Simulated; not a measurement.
# NbC/SiC/TiC: conductance against the thickness of the layer

Aim: the conductance of NbC/SiC/TiC junctions as the barrier thickens. The lower electrode is NbC rock salt(111), the upper one TiC rock salt(111); the barrier is SiC zinc blende(111) (whole bilayers). In the first transport cell, after relaxation, the nearest pair of electrode and barrier is C–C at 3.04 Å, at a slant, too long for a bond, at the lower face and C–Si at 1.87 Å, along the normal, at the upper one. A gap without bonds adds to the barrier. All share a net of side 3.182 Å, which strains the lower electrode by +0.0 %, the upper one by +3.9 % and the barrier by +2.7 %, against typed lattice constants near PBE's. The first steps treat the bulk electrodes alone.

Main program and level: unnamed code; PBE DFT, plane waves, PAW files, in the first sound run; inputs show where later runs differ.

### 1. The starting structure

It takes space group Fm-3m (No. 225, cubic). The conventional cell has a = 4.500 Å, b = 4.500 Å, c = 4.500 Å, α = 90.00°, β = 90.00°, γ = 90.00°. Nearest to Nb lie 6 C at 2.25 Å. Nearest to C lie 6 Nb at 2.25 Å. Farther neighbours are not listed.

### 2. Layer spacing of the electrode, electrode NbC rock salt(111)

The electrode is held to the junction's net and relaxed along the normal; its spacing is used for the ideal lead layers.

File input.yaml:

```yaml
crystal:
  lattice:
    - [3.182, 0.0, 0.0]
    - [-1.591, 2.7556928348, 0.0]
    - [0.0, 0.0, 7.7941952248]
  atoms:
    - { symbol: Nb, position: [0.0, 0.0, 0.0] }
    - { symbol: C, position: [0.3333333333, 0.6666666667, 0.1666666667] }
    - { symbol: Nb, position: [0.6666666667, 0.3333333333, 0.3333333333] }
    - { symbol: C, position: [0.0, 0.0, 0.5] }
    - { symbol: Nb, position: [0.3333333333, 0.6666666667, 0.6666666667] }
    - { symbol: C, position: [0.6666666667, 0.3333333333, 0.8333333333] }
kpoints:
  mp_grid: { grid: [12, 12, 4] }
scf:
  occupations: { method: fermi_dirac, width: 0.1 }
  max_iter: 150
hamiltonian:
  xc: pbe
relax:
  f_tol: 0.01
  max_steps: 40
  cell: { fix: [a, b, angles] }
```

On the command line:

```sh
$ dft run input.yaml --threads 4 --pin off --max-ram 12288MiB --backend cpu --events-out ev --progress --plain --runs-dir out
```

Numbers of over 12 decimals in the logs are rounded to 6 here.

What it wrote:

```text
Engine: dft, aarch64-unknown-linux-gnu
Pseudopotentials: kind: paw
Pseudopotential: Nb, paw, valence charge 13, recommended cutoff 420 eV (normal), Nb.paw
Pseudopotential: C, paw, valence charge 4, recommended cutoff 420 eV (normal), C.paw
Functional definition: PBE
  parameter kappa = 0.804
  parameter beta = 0.066725
  exchange = pbe_x(kappa = kappa, mu = beta*pi^2/3)
  correlation = pbe_c(beta = beta)
Crystal: 6 atoms, lattice volume = 68.344 Å³
Basis set: ecut = 420 eV, 1359 PW (Γ), exchange–correlation on 48×48×108 points (8 copies of the dense FFT grid, shifted against one another)
Bands: 32, of which v1, the nominal top of the filled ones, is band 26 counted from 1 (25 counted from 0)
Symmetry: 36 space group operations
k-points: 69 of 576
Non-local potential: Nb, projectors of the file, l = 0: 3, l = 1: 2, l = 2: 2, l = 3: 1
Non-local potential: C, projectors of the file, l = 0: 2, l = 1: 2, l = 2: 1
PAW form: soft (Blöchl's): semilocal exchange-correlation on the pseudo side does not see the compensation charge
PAW one-centre angular grid: Nb, 590 points (default); XC on 64 Gauss nodes
PAW one-centre angular grid: C, 110 points (default); XC on 64 Gauss nodes
Initial density: superposition of atomic densities (neutral atoms: chi_scale 0, normalization atom), corrected by the library's trained network
Initial wavefunctions: pseudopotential atomic-orbital guess
Functional: x = pbe(κ = 0.804, μ = 0.219515), c = pbe(β = 0.066725)
SCF iter   1: F=—  HF=-14412.981842 eV  |F-HF|=—  |Δ(HF+E_count)|=         —  Δρ=4.45e-3  dr2=1.72e-2  ethr=1.77e-3  ⟨swp⟩=5.0  Hψ=8907  notcnv=0
preconditioner: auto → Kerker (q_TF=auto, 2.598 Å⁻¹)  [metal: Δε(μ)=0.003 eV  Ē_g=7.433 eV  σ=0.100 eV  W_gap=0.01  n_scr=24 (ndim 8)  ℏωp=23.3 eV  f_vac=0.000  D(μ)=2.22/eV (n_scr^D=24)]
SCF iter   2: F=—  HF=-14412.977252 eV  |F-HF|=—  |Δ(HF+E_count)|=   4.59e-3  Δρ=1.10e-3  dr2=5.20e-4  ethr=3.38e-5  ⟨swp⟩=2.1  Hψ=3340  notcnv=0
SCF iter   3: F=—  HF=-14412.977301 eV  |F-HF|=—  |Δ(HF+E_count)|=   4.90e-5  Δρ=5.28e-4  dr2=8.24e-5  ethr=1.02e-6  ⟨swp⟩=2.0  Hψ=2815  notcnv=0
SCF iter   4: F=—  HF=-14412.977390 eV  |F-HF|=—  |Δ(HF+E_count)|=   8.95e-5  Δρ=7.30e-5  dr2=2.35e-6  ethr=1.61e-7  ⟨swp⟩=2.9  Hψ=3816  notcnv=0
iter 5 did not close the SCF: its close was put off for the readings that it lacked (scf_convergence_deferred on its scf_iter line)
SCF iter   5: F=-14412.977391 eV  HF=-14412.977391 eV  |F-HF|=2.83e-9  |Δ(HF+E_count)|=   1.25e-6  Δρ=1.39e-5  dr2=6.59e-8  ethr=4.61e-9  ⟨swp⟩=2.2  Hψ=3045  notcnv=0
SCF iter   6: F=-14412.977391 eV  HF=-14412.977391 eV  |F-HF|=2.32e-9  |Δ(HF+E_count)|=   9.12e-9  Δρ=2.53e-6  dr2=4.96e-9  ethr=1.29e-10  ⟨swp⟩=1.4  Hψ=7047  notcnv=0
SCF 1 converged in 6 iterations: F = -14412.977391 eV  dr2 = 4.96e-9
  greatest PAW one-centre occupation: 0.998 electrons in one spin orbital (limit 2), on the Nb atom at site 4 (counted from 0), in its partial waves of l = 0
relax step   1: F+E_penalty+E_count = -14412.97739130 eV  Δ(F+E_penalty+E_count) = +0.000e0 eV  max|allowed force component| = 1.782e-26 eV/Å  Δτ_max = 0.0000 Å  P = -2.851 GPa  Ω = 68.344 Å³  fix = [a, b, alpha, beta, gamma]  reactions: a -2.788, b -2.788 GPa  (6 SCF iters, dr2 threshold 1.00e-7 eV, accepted)
Crystal: 6 atoms, lattice volume = 67.543 Å³
Basis set: ecut = 420 eV, 1345 PW (Γ), exchange–correlation on 48×48×108 points (8 copies of the dense FFT grid, shifted against one another)
Initial density: handed on by an earlier stage of this run
Initial wavefunctions: those handed on with the density
iter 1 solved again at ethr=1.36e-5 eV; its pass at ethr=3.10e-3 eV (dr2=6.96e-3 eV) is discarded
SCF iter   1: F=—  HF=-14412.979622 eV  |F-HF|=—  |Δ(HF+E_count)|=         —  Δρ=2.96e-3  dr2=7.33e-3  ethr=1.36e-5  ⟨swp⟩=1.4  Hψ=11113  notcnv=0
preconditioner: auto → Kerker (q_TF=auto, 2.603 Å⁻¹)  [metal: Δε(μ)=0.043 eV  Ē_g=7.489 eV  σ=0.100 eV  W_gap=0.11  n_scr=24 (ndim 8)  ℏωp=23.5 eV  f_vac=0.000  D(μ)=2.16/eV (n_scr^D=10)]
SCF iter   2: F=—  HF=-14412.978054 eV  |F-HF|=—  |Δ(HF+E_count)|=   1.57e-3  Δρ=7.34e-4  dr2=2.55e-4  ethr=1.36e-5  ⟨swp⟩=2.0  Hψ=3097  notcnv=0
SCF iter   3: F=—  HF=-14412.978045 eV  |F-HF|=—  |Δ(HF+E_count)|=   8.98e-6  Δρ=3.48e-4  dr2=4.74e-5  ethr=5.00e-7  ⟨swp⟩=2.2  Hψ=2864  notcnv=0
SCF iter   4: F=—  HF=-14412.978042 eV  |F-HF|=—  |Δ(HF+E_count)|=   3.64e-6  Δρ=4.33e-5  dr2=8.50e-7  ethr=9.29e-8  ⟨swp⟩=2.7  Hψ=4012  notcnv=0
SCF iter   5: F=-14412.978042 eV  HF=-14412.978042 eV  |F-HF|=3.99e-9  |Δ(HF+E_count)|=   1.72e-7  Δρ=5.07e-6  dr2=1.18e-8  ethr=1.18e-9  ⟨swp⟩=4.0  Hψ=6548  notcnv=0
SCF 2 converged in 5 iterations: F = -14412.978042 eV  dr2 = 1.18e-8
relax step   2: F+E_penalty+E_count = -14412.97804177 eV  Δ(F+E_penalty+E_count) = -6.505e-4 eV  max|allowed force component| = 2.464e-26 eV/Å  Δτ_max = 0.0000 Å  P = +0.649 GPa  Ω = 67.543 Å³  energy of the carried Pulay correction = +1.154e-3 eV  fix = [a, b, alpha, beta, gamma]  (5 SCF iters, dr2 threshold 6.00e-7 eV, rejected (line search))
Crystal: 6 atoms, lattice volume = 67.960 Å³
iter 1 solved again at ethr=4.54e-6 eV; its pass at ethr=3.10e-3 eV (dr2=2.32e-3 eV) is discarded
SCF iter   1: F=—  HF=-14412.981989 eV  |F-HF|=—  |Δ(HF+E_count)|=         —  Δρ=1.54e-3  dr2=2.02e-3  ethr=4.54e-6  ⟨swp⟩=2.1  Hψ=10992  notcnv=0
preconditioner: auto → Kerker (q_TF=auto, 2.601 Å⁻¹)  [metal: Δε(μ)=0.029 eV  Ē_g=7.438 eV  σ=0.100 eV  W_gap=0.07  n_scr=24 (ndim 8)  ℏωp=23.4 eV  f_vac=0.000  D(μ)=2.21/eV (n_scr^D=22)]
SCF iter   2: F=—  HF=-14412.981556 eV  |F-HF|=—  |Δ(HF+E_count)|=   4.34e-4  Δρ=3.85e-4  dr2=7.05e-5  ethr=3.96e-6  ⟨swp⟩=2.0  Hψ=3101  notcnv=0
SCF iter   3: F=—  HF=-14412.981574 eV  |F-HF|=—  |Δ(HF+E_count)|=   1.84e-5  Δρ=1.81e-4  dr2=1.30e-5  ethr=1.38e-7  ⟨swp⟩=2.2  Hψ=2898  notcnv=0
SCF iter   4: F=—  HF=-14412.981575 eV  |F-HF|=—  |Δ(HF+E_count)|=   8.32e-7  Δρ=2.31e-5  dr2=2.35e-7  ethr=2.54e-8  ⟨swp⟩=3.0  Hψ=4166  notcnv=0
SCF iter   5: F=—  HF=-14412.981574 eV  |F-HF|=—  |Δ(HF+E_count)|=   4.10e-7  Δρ=3.00e-6  dr2=3.54e-9  ethr=4.61e-10  ⟨swp⟩=2.4  Hψ=3560  notcnv=0
SCF iter   6: F=—  HF=-14412.981574 eV  |F-HF|=—  |Δ(HF+E_count)|=  9.80e-10  Δρ=7.53e-7  dr2=3.70e-10  ethr=6.93e-12  ⟨swp⟩=2.0  Hψ=3990  notcnv=0
SCF iter   7: F=-14412.981574 eV  HF=-14412.981574 eV  |F-HF|=1.82e-12  |Δ(HF+E_count)|=  9.09e-12  Δρ=1.39e-7  dr2=8.87e-12  ethr=1.00e-12  ⟨swp⟩=4.1  Hψ=7032  notcnv=0
SCF 3 converged in 7 iterations: F = -14412.981574 eV  dr2 = 8.87e-12
relax step   3: F+E_penalty+E_count = -14412.98157442 eV  Δ(F+E_penalty+E_count) = -4.183e-3 eV  max|allowed force component| = 1.292e-26 eV/Å  Δτ_max = 0.0000 Å  P = -1.200 GPa  Ω = 67.960 Å³  energy of the carried Pulay correction = +5.518e-4 eV  fix = [a, b, alpha, beta, gamma]  reactions: a -1.781, b -1.781 GPa  (7 SCF iters, accepted)
[...]
relax step   4: F+E_penalty+E_count = -14412.98105711 eV  Δ(F+E_penalty+E_count) = +5.173e-4 eV  max|allowed force component| = 4.686e-26 eV/Å  Δτ_max = 0.0000 Å  P = -1.209 GPa  Ω = 67.960 Å³  fix = [a, b, alpha, beta, gamma]  reactions: a -1.785, b -1.785 GPa  stress off target by 5.61e-2 GPa on what of the cell is left free  SCF on the basis re-selected at this cell (its energy is not comparable with the rows above)  (4 SCF iters)
[...]
relax step   5: F+E_penalty+E_count = -14412.98106904 eV  Δ(F+E_penalty+E_count) = -1.193e-5 eV  max|allowed force component| = 3.500e-26 eV/Å  Δτ_max = 0.0000 Å  P = -1.177 GPa  Ω = 67.953 Å³  energy of the carried Pulay correction = +1.066e-5 eV  fix = [a, b, alpha, beta, gamma]  reactions: a -1.766, b -1.766 GPa  (3 SCF iters, dr2 threshold 7.87e-9 eV, accepted)
iter 1 solved again at ethr=3.35e-8 eV; its pass at ethr=3.10e-3 eV (dr2=1.71e-5 eV) is discarded
SCF iter   1: F=—  HF=-14412.981038 eV  |F-HF|=—  |Δ(HF+E_count)|=         —  Δρ=3.25e-6  dr2=4.16e-9  ethr=3.35e-8  ⟨swp⟩=3.0  Hψ=15094  notcnv=0
preconditioner: auto → Kerker (q_TF=auto, 2.601 Å⁻¹)  [metal: Δε(μ)=0.009 eV  Ē_g=7.440 eV  σ=0.100 eV  W_gap=0.02  n_scr=24 (ndim 8)  ℏωp=23.4 eV  f_vac=0.000  D(μ)=2.21/eV (n_scr^D=22)]
SCF iter   2: F=—  HF=-14412.981065 eV  |F-HF|=—  |Δ(HF+E_count)|=   2.73e-5  Δρ=1.89e-6  dr2=1.42e-9  ethr=8.16e-12  ⟨swp⟩=2.5  Hψ=4176  notcnv=0
SCF iter   3: F=-14412.981065 eV  HF=-14412.981065 eV  |F-HF|=1.27e-11  |Δ(HF+E_count)|=  1.11e-10  Δρ=3.34e-7  dr2=3.44e-11  ethr=1.00e-12  ⟨swp⟩=2.8  Hψ=8781  notcnv=0
SCF 6 converged in 3 iterations: F = -14412.981065 eV  dr2 = 3.44e-11
relax step   6: F+E_penalty+E_count = -14412.98106480 eV  Δ(F+E_penalty+E_count) = +4.239e-6 eV  max|allowed force component| = 5.102e-26 eV/Å  Δτ_max = 0.0000 Å  P = -1.177 GPa  Ω = 67.953 Å³  fix = [a, b, alpha, beta, gamma]  reactions: a -1.766, b -1.766 GPa  stress off target by 3.92e-4 GPa on what of the cell is left free  SCF on the basis re-selected at this cell (its energy is not comparable with the rows above)  (3 SCF iters)
basis re-selected at this cell: Δ(F+E_penalty+E_count) = +4.239e-6 eV, ΔP = +0.000 GPa vs the last step (what re-selecting the basis moved, of the pressure what is left beyond the Pulay correction that the steps carried, after the strain that the cell walked since its last selection, with what the two solves' SCF thresholds leave and, on support functions, any second-order correction that the steps lacked; it is no m [...]
SCF converged after 3 iterations
Free energy (F): -14412.981065 eV
Harris-Foulkes:  -14412.981065 eV  (|F-HF|=1.27e-11)
Internal energy: -14412.907607 eV  (E = F + TS)
E sigma→0 (E₀):  -14412.944336 eV
Entropy (-TS):   -0.073458 eV (-12.243 meV/atom)
Fermi energy:    18.505023 eV
--- Per-component energies (eV) ---
  E_band       = -113.379791
  E_kinetic    = 1450.597084
  E_local      = -2129.176157  (includes V_loc(G=0)·N_el)
  E_nonlocal   = 431.219412
  E_hartree    = 646.963313
  E_xc         = -674.642015
  E_vxc        = -822.814527  (∫ρ·V_xc dr)
  E_paw        = -9513.790952  (= ΣΔE_a)
  E_vpaw       = -337.132173  (= ΣTr[D̂ρ^β])
  E_aug_tail   = 0.000052  (compensation charges beyond the density's cutoff)
  E_ewald      = -4624.078344
  E_smearing   = -0.073458  (= −TS)
  E_closure    = -0.000000  (closes the sum)
  Σ components = -14412.981065   (vs F -14412.981065, Δ=0.00e0)
--- Forces (eV/Å), atoms counted from 1 ---
  atom   1  Nb     0.00000000     0.00000000     0.00000000
  atom   2  C      0.00000000     0.00000000     0.00000000
  atom   3  Nb     0.00000000    -0.00000000     0.00000000
  atom   4  C     -0.00000000     0.00000000     0.00000000
  atom   5  Nb     0.00000000     0.00000000     0.00000000
  atom   6  C     -0.00000000    -0.00000000     0.00000000
  max |Σ_I F_I| component: 3.04e-26 eV/Å
--- Stress (GPa, compression-positive) ---
       -1.765552       0.000000       0.000000
       -0.000000      -1.765552       0.000000
        0.000000       0.000000       0.000392
  P = ⅓ Tr σ = -1.1769 GPa (-11.769 kbar)
--- Relaxed structure (4 steps of the walk, 3 accepted, 2 SCFs on fresh bases) ---
  F+E_penalty+E_count = -14412.98106480 eV   max|allowed force component| = 5.102e-26 eV/Å   (the final SCF, on the basis selected at the relaxed cell)
  cell:  # Å, volume = 67.9525 Å³
    - [3.182000, 0, 0]
    - [-1.591000, 2.755693, 0]
    - [0, 0, 7.749515]
  atoms:
    - { symbol: Nb, position: [0, 0, 0] }
    - { symbol: C, position: [0.333333, 0.666667, 0.166667] }
    - { symbol: Nb, position: [0.666667, 0.333333, 0.333333] }
    - { symbol: C, position: [0, 0, 0.5] }
    - { symbol: Nb, position: [0.333333, 0.666667, 0.666667] }
    - { symbol: C, position: [0.666667, 0.333333, 0.833333] }
```

Run time: 9.4 s. Hardware: 4 threads of Arm Neoverse V2, shared host; peak memory 0.44 GiB.

The steps of the relaxation:

```csv
step,energy less that of the first step (eV),largest force component (eV/Å),pressure (GPa),volume (Å³)
1,0.0000,0.0000,-2.85,68.34
2,-0.0007,0.0000,0.65,67.54
3,-0.0042,0.0000,-1.20,67.96
4*,-0.0037,0.0000,-1.21,67.96
5,-0.0037,0.0000,-1.18,67.95
6*,-0.0037,0.0000,-1.18,67.95
```

Relaxation steps marked * repeat the geometry before them on a plane-wave basis chosen anew for their cell, so energy and pressure can jump there. Relaxation step 2 was tried and not accepted.

The run keeps the 36 symmetry operations that it works with, so distortions that break them were not tested.

```csv
cell as run,before,after,change
a (Å),3.182,3.182,-0.0 %
b (Å),3.182,3.182,-0.0 %
c (Å),7.794,7.750,-0.6 %
volume (Å³/atom),11.39,11.33,-0.6 %
```

The relaxed structure:

```xyz
6
Lattice="3.1820 0.0000 0.0000 -1.5910 2.7557 0.0000 0.0000 0.0000 7.7495" Properties=species:S:1:pos:R:3 pbc="T T T"
Nb    0.0000    0.0000    0.0000
C     0.0000    1.8371    1.2916
Nb    1.5910    0.9186    2.5832
C     0.0000    0.0000    3.8748
Nb    0.0000    1.8371    5.1663
C     1.5910    0.9186    6.4579
```

This step gave:

| Item | Value |
| --- | --- |
| free energy | -14412.9811 eV |
| Fermi energy | 18.51 eV |
| pressure | -1.177 GPa |

The cell shrank by 0.6 % in volume.

(Part 1 of 6 ends here.)

[Logs are printed without paths, hosts, clocks, repeated set-up lines and the standing remarks that a program may print on its own settings, such as how far it seeks lower states.]

[Hosts, paths, dates, database ids (printed as entryN), source tags and the programs' standing remarks are cut or masked in the printed files.]
